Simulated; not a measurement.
Computed results, one entry a study.

### Generalised stacking fault on (110) of a KCl-RbCl solid solution (80 atoms): support functions against a reference

The cell holds 80 atoms: 13 Rb, 40 Cl and 27 K. Its edges and angles: a = 7.339 Å, b = 10.379 Å, c = 26.113 Å, α = 90.0°, β = 86.0°, γ = 90.0°. It derives from KCl and RbCl. CsCl-type KCl (a = 3.6697 A), cell with z along [110], 2 x 2 x 5 periods; the third cell vector is tilted by 0.500 of [001] and lengthened by 0.1 A, so the cell holds one fault; displaced by a Gaussian of 0.01 A; 13 of 40 K sites given to Rb at random (lattice constant by Vegard's rule between KCl and RbCl). The structure's axis is c.

- method: Kohn-Sham DFT, PBE, PAW (set soft_2), plane waves (and 3 further levels or steps)
- program: unnamed code
- settings of one run: cutoff 420 eV, 2×1×1 k-mesh, Gaussian occupations, smearing width 0.05 eV
- cost: 7 runs, 8.9 min in all on 8 threads of Arm Neoverse V1, shared host (the runs of this entry)
- notes: The geometry was built by rule, was displaced at random and isn’t relaxed at this level: its force components are 0.27 eV/Å r.m.s. The host structure and its lattice constant were typed by rule, without a check against the phase diagram.
- free energy per atom: -1591.5015 eV/atom
- density: 3 g/cm³
- pressure: 5.484 GPa
- r.m.s. force component: 0.2741 eV/Å
- spacing of highest filled and lowest empty level: 5.502 eV
- wall time of the 5 DFT runs: 8.9 min

Against plane waves at 420 eV, the forces differ by 0.28 meV/Å (0.10 %) with support functions medium, and by 0.024 meV/Å in the closest run (support functions high). At 80 atoms the fastest of the runs at a preset level, support functions low, takes roughly 1.5 times the time of plane waves (whose run also made extra analyses, so the like-for-like ratio is larger), in 15 SCF cycles against 7.

[Hosts, paths, dates, database ids (printed as entryN), source tags and the programs' standing remarks are cut or masked in the printed files.]
